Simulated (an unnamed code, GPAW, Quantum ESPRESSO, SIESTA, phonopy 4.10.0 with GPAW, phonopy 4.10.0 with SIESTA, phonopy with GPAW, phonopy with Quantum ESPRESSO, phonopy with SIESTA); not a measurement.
# Li3HS (Pm-3m): zone-centre modes from displaced atoms, part 2 of 2

Wanted: relaxed cell and Γ modes of Li3HS (Pm-3m), from more than one program.

Quantum ESPRESSO 7.5; DFT PBEsol, plane waves, GBRV ultrasoft pseudopotentials (first level; the others are named where they enter).

So far, highest optical zone-centre mode (no LO-TO term) (cm⁻¹): step 5 (force constants by phonopy, Quantum ESPRESSO PBEsol (own …) 599.

**7. From forces to phonons, SIESTA PBEsol TZP**

Level of this step: DFT PBEsol, numerical atomic orbitals (TZP), PseudoDojo norm-conserving pseudopotentials converted to PSML (phonopy 4.10.0 with SIESTA).

phonons.py reads:

```python
import numpy as np
import phonopy

ph = phonopy.load('phonopy_disp.yaml', produce_fc=False, is_nac=False)
f = np.load('forces.npy')
ph.forces = f - f.mean(axis=1, keepdims=True)
ph.produce_force_constants()
ph.symmetrize_force_constants()
ph.run_qpoints([[0, 0, 0]])
print('THz', np.round(ph.qpoints.frequencies[0], 3))
ph.set_irreps([0, 0, 0], degeneracy_tolerance=0.05)
ph.show_irreps()
```

Launch:

```bash
$ python phonons.py
```

Output:

```text
THz [-11.47  -11.47  -11.47   -4.059  -4.059  -4.059  -0.      0.      0.
   8.576   8.576   8.576  18.515  18.515  18.515]

-------------------------------
  Irreducible representations
-------------------------------
q-point: [0. 0. 0.]
Point group: m-3m
Point group at q-point: m-3m

Original rotation matrices:

     1         2         3         4         5         6
 --------  --------  --------  --------  --------  --------
  1  0  0  -1  0  0   0 -1  0   0  1  0  -1  0  0   1  0  0
  0  1  0   0 -1  0   1  0  0  -1  0  0   0 -1  0   0  1  0
  0  0  1   0  0 -1   0  0  1   0  0 -1   0  0  1   0  0 -1

     7         8         9        10        11        12
 --------  --------  --------  --------  --------  --------
  0  1  0   0 -1  0   1  0  0  -1  0  0   0 -1  0   0  1  0
 -1  0  0   1  0  0   0 -1  0   0  1  0  -1  0  0   1  0  0
  0  0  1   0  0 -1   0  0 -1   0  0  1   0  0 -1   0  0  1

    13        14        15        16        17        18
 --------  --------  --------  --------  --------  --------
 -1  0  0   1  0  0   0  1  0   0 -1  0   0  0  1   0  0 -1
  0  1  0   0 -1  0   1  0  0  -1  0  0   1  0  0  -1  0  0
  0  0 -1   0  0  1   0  0 -1   0  0  1   0  1  0   0 -1  0

    19        20        21        22        23        24
 --------  --------  --------  --------  --------  --------
  0  0  1   0  0 -1   0  0  1   0  0 -1   0  0  1   0  0 -1
  0 -1  0   0  1  0  -1  0  0   1  0  0   0  1  0   0 -1  0
  1  0  0  -1  0  0   0 -1  0   0  1  0  -1  0  0   1  0  0

    25        26        27        28        29        30
 --------  --------  --------  --------  --------  --------
  0  0 -1   0  0  1   0  0 -1   0  0  1   0  0 -1   0  0  1
  1  0  0  -1  0  0   0 -1  0   0  1  0  -1  0  0   1  0  0
  0 -1  0   0  1  0  -1  0  0   1  0  0   0  1  0   0 -1  0

    31        32        33        34        35        36
 --------  --------  --------  --------  --------  --------
  0  0 -1   0  0  1   0  1  0   0 -1  0   1  0  0  -1  0  0
[...]
37        38        39        40        41        42
 --------  --------  --------  --------  --------  --------
[...]
43        44        45        46        47        48
 --------  --------  --------  --------  --------  --------
[...]
Transformation matrix:

 1.000  0.000  0.000
 0.000  1.000  0.000
 0.000  0.000  1.000

Rotation matrices after transformation matrix:

     E         i        C4        S4       C4^2       sgh
 --------  --------  --------  --------  --------  --------
[...]
C4        S4       C4^2       sgh       C2        sgd
 --------  --------  --------  --------  --------  --------
[...]
C4^2       sgh       C2        sgd       C3        S6
 --------  --------  --------  --------  --------  --------
[...]
C2        sgd       C3        S6        C4        S4
 --------  --------  --------  --------  --------  --------
[...]
C3        S6        C2        sgd       C3        S6
 --------  --------  --------  --------  --------  --------
[...]
C4        S4        C3        S6        C4        S4
 --------  --------  --------  --------  --------  --------
[...]
0  1  0   0 -1  0   0  0  1   0  0 -1   0  0  1   0  0 -1
  1  0  0  -1  0  0   1  0  0  -1  0  0   0 -1  0   0  1  0

    C3        S6        C2        sgd       C3        S6
 --------  --------  --------  --------  --------  --------
  0 -1  0   0  1  0  -1  0  0   1  0  0   0 -1  0   0  1  0
  0  0  1   0  0 -1   0  0  1   0  0 -1   0  0 -1   0  0  1
 -1  0  0   1  0  0   0  1  0   0 -1  0   1  0  0  -1  0  0

    C2        sgd       C3        S6        C4        S4
 --------  --------  --------  --------  --------  --------
 -1  0  0   1  0  0   0  1  0   0 -1  0   1  0  0  -1  0  0
  0  0 -1   0  0  1   0  0 -1   0  0  1   0  0 -1   0  0  1
  0 -1  0   0  1  0  -1  0  0   1  0  0   0  1  0   0 -1  0

Character table:

  1 ( -11.470): T1u
    ( 3,   0.0) ( 3, 180.0) ( 1,   0.0) ( 1, 180.0) ( 1, 180.0) ( 1,   0.0)
    ( 1,   0.0) ( 1, 180.0) ( 1, 180.0) ( 1,   0.0) ( 1, 180.0) ( 1,   0.0)
    ( 1, 180.0) ( 1,   0.0) ( 1, 180.0) ( 1,   0.0) ( 0,   0.0) ( 0,   0.0)
    ( 1, 180.0) ( 1,   0.0) ( 0,   0.0) ( 0,   0.0) ( 1,   0.0) ( 1, 180.0)
    ( 0,   0.0) ( 0,   0.0) ( 1, 180.0) ( 1,   0.0) ( 0,   0.0) ( 0,   0.0)
    ( 1,   0.0) ( 1, 180.0) ( 0,   0.0) ( 0,   0.0) ( 1,   0.0) ( 1, 180.0)
    ( 0,   0.0) ( 0,   0.0) ( 1, 180.0) ( 1,   0.0) ( 0,   0.0) ( 0,   0.0)
    ( 1, 180.0) ( 1,   0.0) ( 0,   0.0) ( 0,   0.0) ( 1,   0.0) ( 1, 180.0)

  4 (  -4.059): T2u
    ( 3,   0.0) ( 3, 180.0) ( 1, 180.0) ( 1,   0.0) ( 1, 180.0) ( 1,   0.0)
    ( 1, 180.0) ( 1,   0.0) ( 1, 180.0) ( 1,   0.0) ( 1,   0.0) ( 1, 180.0)
    ( 1, 180.0) ( 1,   0.0) ( 1,   0.0) ( 1, 180.0) ( 0,   0.0) ( 0,   0.0)
    ( 1,   0.0) ( 1, 180.0) ( 0,   0.0) ( 0,   0.0) ( 1, 180.0) ( 1,   0.0)
    ( 0,   0.0) ( 0,   0.0) ( 1,   0.0) ( 1, 180.0) ( 0,   0.0) ( 0,   0.0)
    ( 1, 180.0) ( 1,   0.0) ( 0,   0.0) ( 0,   0.0) ( 1, 180.0) ( 1,   0.0)
    ( 0,   0.0) ( 0,   0.0) ( 1,   0.0) ( 1, 180.0) ( 0,   0.0) ( 0,   0.0)
    ( 1,   0.0) ( 1, 180.0) ( 0,   0.0) ( 0,   0.0) ( 1, 180.0) ( 1,   0.0)

  7 (  -0.000): T1u
[...]
10 (   8.576): T1u
[...]
13 (  18.515): T1u
    ( 3,   0.0) ( 3, 180.0) ( 1,   0.0) ( 1, 180.0) ( 1, 180.0) ( 1,   0.0)
    ( 1,   0.0) ( 1, 180.0) ( 1, 180.0) ( 1,   0.0) ( 1, 180.0) ( 1,   0.0)
    ( 1, 180.0) ( 1,   0.0) ( 1, 180.0) ( 1,   0.0) ( 0,   0.0) ( 0,   0.0)
    ( 1, 180.0) ( 1,   0.0) ( 0,   0.0) ( 0,   0.0) ( 1,   0.0) ( 1, 180.0)
    ( 0,   0.0) ( 0,   0.0) ( 1, 180.0) ( 1,   0.0) ( 0,   0.0) ( 0,   0.0)
    ( 1,   0.0) ( 1, 180.0) ( 0,   0.0) ( 0,   0.0) ( 1,   0.0) ( 1, 180.0)
    ( 0,   0.0) ( 0,   0.0) ( 1, 180.0) ( 1,   0.0) ( 0,   0.0) ( 0,   0.0)
    ( 1, 180.0) ( 1,   0.0) ( 0,   0.0) ( 0,   0.0) ( 1,   0.0) ( 1, 180.0)
```

Worked out from the results:

- highest optical zone-centre mode (no LO-TO term): 617.6 cm⁻¹
- lowest optical zone-centre mode: -382.6 cm⁻¹

No LO-TO term; unit eigenvectors of the mass-weighted matrix. The modes at Γ (shares of kinetic energy by element, %) (negative means imaginary):

```tsv
mode	frequency (cm⁻¹)	symmetry	H %	S %	Li %
1	-382.6	T1u	63	4	33
2	-382.6	T1u	63	4	33
3	-382.6	T1u	63	4	33
4	-135.4	T2u	0	0	100
5	-135.4	T2u	0	0	100
6	-135.4	T2u	0	0	100
7	0.0	T1u	2	59	39
8	0.0	T1u	2	59	39
9	0.0	T1u	2	59	39
10	286.1	T1u	35	21	43
11	286.1	T1u	35	21	43
12	286.1	T1u	35	21	43
13	617.6	T1u	0	15	85
14	617.6	T1u	0	15	85
15	617.6	T1u	0	15	85
```

The highest optical mode goes from 599 cm⁻¹ in the first level to 618 cm⁻¹ in the same cell.

**8. The two compared: Quantum ESPRESSO PBEsol GBRV ultrasoft 45 (own cell) and SIESTA PBEsol TZP**

Both runs label their modes, so like is set beside like.

Worked out from the results:

```
root-mean-square difference : 12.62 cm⁻¹
largest difference          : 19.06 cm⁻¹
```

Optical modes, paired by symmetry label. Frequencies side by side, by row:

```tsv
q (reciprocal lattice)	mode	Quantum ESPRESSO PBEsol GBRV ultrasoft 45 (own cell) (cm⁻¹)	SIESTA PBEsol TZP (cm⁻¹)
0 0 0	1	-375.6	-382.6
0 0 0	2	-375.6	-382.6
0 0 0	3	-375.6	-382.6
0 0 0	4	-120.5	-135.4
0 0 0	5	-120.5	-135.4
0 0 0	6	-120.5	-135.4
0 0 0	10	288.2	286.1
0 0 0	11	288.2	286.1
0 0 0	12	288.2	286.1
0 0 0	13	598.5	617.6
0 0 0	14	598.5	617.6
0 0 0	15	598.5	617.6
```

The largest difference on the solved modes is 19.1 cm⁻¹, 3.2 % of the first level's highest frequency, on a mode that goes from 599 to 618 cm⁻¹.

**9. Displaced cells, GPAW LDA szp(dzp)**

Atomic orbitals (szp(dzp)) on a grid make a smaller and less complete basis than plane waves.

This step: DFT LDA, scalar-relativistic, numerical atomic orbitals (szp(dzp)), GPAW PAW setups (GPAW 26.7.0).

forces.py reads:

```python
import os
import numpy as np
from ase.io import read, write
from gpaw import GPAW, FermiDirac
from glob import glob
from ase.parallel import parprint, world

def calculator(label):
    return GPAW(mode='lcao', basis='szp(dzp)', h=0.14, xc='LDA', kpts={'size': (6, 6, 6), 'gamma': True},
                occupations=FermiDirac(0.01), convergence={'density': 1e-7}, maxiter=200, txt=label + '.txt')

forces = []
for name in sorted(glob('POSCAR-*')):
    atoms = read(name, format='vasp')
    atoms.calc = calculator(name.replace('POSCAR', 'disp'))
    forces.append(atoms.get_forces())
    parprint(name, 'energy', round(atoms.get_potential_energy(), 6), 'eV  largest force', round(float(abs(forces[-1]).max()), 5), 'eV/A', flush=True)
if world.rank == 0:
    np.save('forces.npy', np.array(forces))
```

POSCAR reads:

```
H  S  Li
 1.0000000000000000
     4.5253753000000012    0.0000000000000000    0.0000000000000000
     0.0000000000000000    4.5253753000000012    0.0000000000000000
     0.0000000000000000    0.0000000000000000    4.5253753000000012
 H   S   Li 
   1   1   3
Direct
  0.0000000000000000  0.0000000000000000  0.0000000000000000
  0.5000000000000000  0.5000000000000000  0.5000000000000000
  0.5000000000000000  0.5000000000000000  0.0000000000000000
  0.5000000000000000  0.0000000000000000  0.5000000000000000
  0.0000000000000000  0.5000000000000000  0.5000000000000000
```

displace.py reads:

```python
import phonopy
from phonopy.interface.calculator import read_crystal_structure, write_supercells_with_displacements

cell, info = read_crystal_structure('POSCAR', interface_mode='vasp')
ph = phonopy.Phonopy(cell, supercell_matrix=[1, 1, 1], primitive_matrix='P')
ph.generate_displacements(distance=0.02)
write_supercells_with_displacements('vasp', ph.supercell, ph.supercells_with_displacements)
ph.save('phonopy_disp.yaml')
print(len(ph.supercells_with_displacements), 'displaced supercells of', len(ph.supercell), 'atoms')
```

Launch:

```bash
$ python displace.py
$ mpirun -n 2 gpaw python forces.py
```

Output:

```text
POSCAR-001 energy -16.451435 eV  largest force 0.02149 eV/A
POSCAR-002 energy -16.449576 eV  largest force 0.1915 eV/A
POSCAR-003 energy -16.450588 eV  largest force 0.13786 eV/A
```

Hardware: 2 MPI ranks of Arm Neoverse V2, shared host.

Numbers from this step:

* net force left over, by displaced cell: 0.01213, 0.01072, 0.00353 eV/Å

The largest force components lie between 0.021 and 0.19 eV/Å. The forces don't sum to zero: up to 0.012 eV/Å is left over, a ripple of the grid that the frequencies inherit.

**10. From forces to phonons, GPAW LDA szp(dzp)**

phonons.py is that of step 7.

Launch:

```bash
$ python phonons.py
```

Output:

```text
THz [-11.443 -11.443 -11.443  -4.863  -4.863  -4.863  -0.      0.      0.
  10.801  10.801  10.801  20.051  20.051  20.051]

-------------------------------
  Irreducible representations
-------------------------------
q-point: [0. 0. 0.]
Point group: m-3m
Point group at q-point: m-3m

Original rotation matrices:

     1         2         3         4         5         6
 --------  --------  --------  --------  --------  --------
  1  0  0  -1  0  0   0 -1  0   0  1  0  -1  0  0   1  0  0
  0  1  0   0 -1  0   1  0  0  -1  0  0   0 -1  0   0  1  0
  0  0  1   0  0 -1   0  0  1   0  0 -1   0  0  1   0  0 -1

     7         8         9        10        11        12
 --------  --------  --------  --------  --------  --------
[...]
13        14        15        16        17        18
 --------  --------  --------  --------  --------  --------
[...]
37        38        39        40        41        42
[...]
43        44        45        46        47        48
[...]
Transformation matrix:

 1.000  0.000  0.000
[...]
C2        sgd       C3        S6        C4        S4
[...]
C3        S6        C2        sgd       C3        S6
[...]
C4        S4        C3        S6        C4        S4
[...]
C3        S6        C2        sgd       C3        S6
 --------  --------  --------  --------  --------  --------
[...]
C2        sgd       C3        S6        C4        S4
 --------  --------  --------  --------  --------  --------
[...]
0  0 -1   0  0  1   0  0 -1   0  0  1   0  0 -1   0  0  1
  0 -1  0   0  1  0  -1  0  0   1  0  0   0  1  0   0 -1  0

Character table:

  1 ( -11.443): T1u
    ( 3,   0.0) ( 3, 180.0) ( 1,   0.0) ( 1, 180.0) ( 1, 180.0) ( 1,   0.0)
    ( 1,   0.0) ( 1, 180.0) ( 1, 180.0) ( 1,   0.0) ( 1, 180.0) ( 1,   0.0)
    ( 1, 180.0) ( 1,   0.0) ( 1, 180.0) ( 1,   0.0) ( 0,   0.0) ( 0,   0.0)
[...]
4 (  -4.863): T2u
[...]
7 (  -0.000): T1u
[...]
10 (  10.801): T1u
[...]
13 (  20.051): T1u
[...]
( 0,   0.0) ( 0,   0.0) ( 1, 180.0) ( 1,   0.0) ( 0,   0.0) ( 0,   0.0)
    ( 1, 180.0) ( 1,   0.0) ( 0,   0.0) ( 0,   0.0) ( 1,   0.0) ( 1, 180.0)
```

Worked out from the results:

* highest optical zone-centre mode (no LO-TO term): 668.8 cm⁻¹
* lowest optical zone-centre mode: -381.7 cm⁻¹

No LO-TO term; unit eigenvectors of the mass-weighted matrix. Modes at Γ, with each element's share of the kinetic energy (negative means imaginary):

```tsv
mode	frequency (cm⁻¹)	symmetry	H %	S %	Li %
1	-381.7	T1u	49	7	44
2	-381.7	T1u	49	7	44
3	-381.7	T1u	49	7	44
4	-162.2	T2u	0	0	100
5	-162.2	T2u	0	0	100
6	-162.2	T2u	0	0	100
7	0.0	T1u	2	59	39
8	0.0	T1u	2	59	39
9	0.0	T1u	2	59	39
10	360.3	T1u	49	19	32
11	360.3	T1u	49	19	32
12	360.3	T1u	49	19	32
13	668.8	T1u	0	15	85
14	668.8	T1u	0	15	85
15	668.8	T1u	0	15	85
```

The highest optical mode goes from 599 cm⁻¹ in the first level to 669 cm⁻¹ in the same cell, which was relaxed with PBEsol and not with LDA.

**11. Side by side: Quantum ESPRESSO PBEsol GBRV ultrasoft 45 (own cell) and GPAW LDA szp(dzp)**

Numbers from this step:

```yaml
root_mean_square_difference: 54.56 cm⁻¹
largest_difference: 72.06 cm⁻¹
```

Optical modes, paired by symmetry label. Frequencies side by side, by row:

```tsv
q (reciprocal lattice)	mode	Quantum ESPRESSO PBEsol GBRV ultrasoft 45 (own cell) (cm⁻¹)	GPAW LDA szp(dzp) (cm⁻¹)
0 0 0	1	-375.6	-381.7
0 0 0	2	-375.6	-381.7
0 0 0	3	-375.6	-381.7
0 0 0	4	-120.5	-162.2
0 0 0	5	-120.5	-162.2
0 0 0	6	-120.5	-162.2
0 0 0	10	288.2	360.3
0 0 0	11	288.2	360.3
0 0 0	12	288.2	360.3
0 0 0	13	598.5	668.8
0 0 0	14	598.5	668.8
0 0 0	15	598.5	668.8
```

The largest difference on the solved modes is 72.1 cm⁻¹, 12 % of the first level's highest frequency, on a mode that goes from 288 to 360 cm⁻¹.

**12. The ladder**

Results are set side by side.

Optical modes at the zone centre, no LO-TO term. Levels:

```tsv
level	volume (Å³/atom)	highest (cm⁻¹)	median (cm⁻¹)	lowest optical (cm⁻¹)	imaginary modes
Quantum ESPRESSO PBEsol GBRV ultrasoft 45 (own cell)	18.54	598.5	83.8	-375.6	6
SIESTA PBEsol TZP	18.54	617.6	75.3	-382.6	6
GPAW LDA szp(dzp)	18.54	668.8	99	-381.7	6
```

The highest mode spans 598.5 to 668.8 cm⁻¹ over the rows.

**13. Outcome**

```yaml
space_group_after_relaxation: Pm-3m
highest_and_lowest_optical_mode_quantum_espresso_pbesol_gbrv_ultrasoft_45_own_cell: 598 and -376 cm⁻¹
highest_and_lowest_optical_mode_siesta_pbesol_tzp: 618 and -383 cm⁻¹
highest_and_lowest_optical_mode_gpaw_lda_szp_dzp: 669 and -382 cm⁻¹
highest_optical_zone_centre_mode_no_lo_to_term_first_level: 598.5 cm⁻¹
```

In words: With Quantum ESPRESSO PBEsol the optical modes of Li3HS at the zone centre run from 376i to 599 cm⁻¹, so the structure is a saddle point at this level. Without the LO-TO term the highest polar mode is the transverse one. In the first level's cell, SIESTA PBEsol TZP misses Quantum ESPRESSO PBEsol GBRV ultrasoft 45 by 2.1 %, and GPAW LDA szp(dzp), the farthest, misses it by 9.1 % of its highest frequency (root mean square). SIESTA PBEsol TZP and GPAW LDA szp(dzp) stand 7.9 % apart by the same measure. Imaginary modes count as negative numbers here; near zero a small change of the force constants moves a frequency far, so these shares overstate differences in soft modes and another measure could rank the levels otherwise. The forces of GPAW LDA szp(dzp) don't sum to zero, a ripple of the grid, which takes part in the differences above. Every level has imaginary modes at the zone centre, so this structure is a saddle point. No LO-TO term was added to the displaced-cell results, so polar modes near Γ lack their splitting. These are harmonic frequencies at zero temperature: anharmonic shifts and linewidths and thermal expansion are left out. The unnamed code's run uses PAW files made for PBE under another functional. The structure is a hypothetical one, built on a prototype.

[Host names and launcher messages were left out of these logs when they were recorded.]

[Logs are printed without paths, hosts, clocks, repeated set-up lines and the standing remarks that a program may print on its own settings, such as how far it seeks lower states.]

[Hosts, paths, dates, database ids (printed as entryN), source tags and the programs' standing remarks are cut or masked in the printed files.]
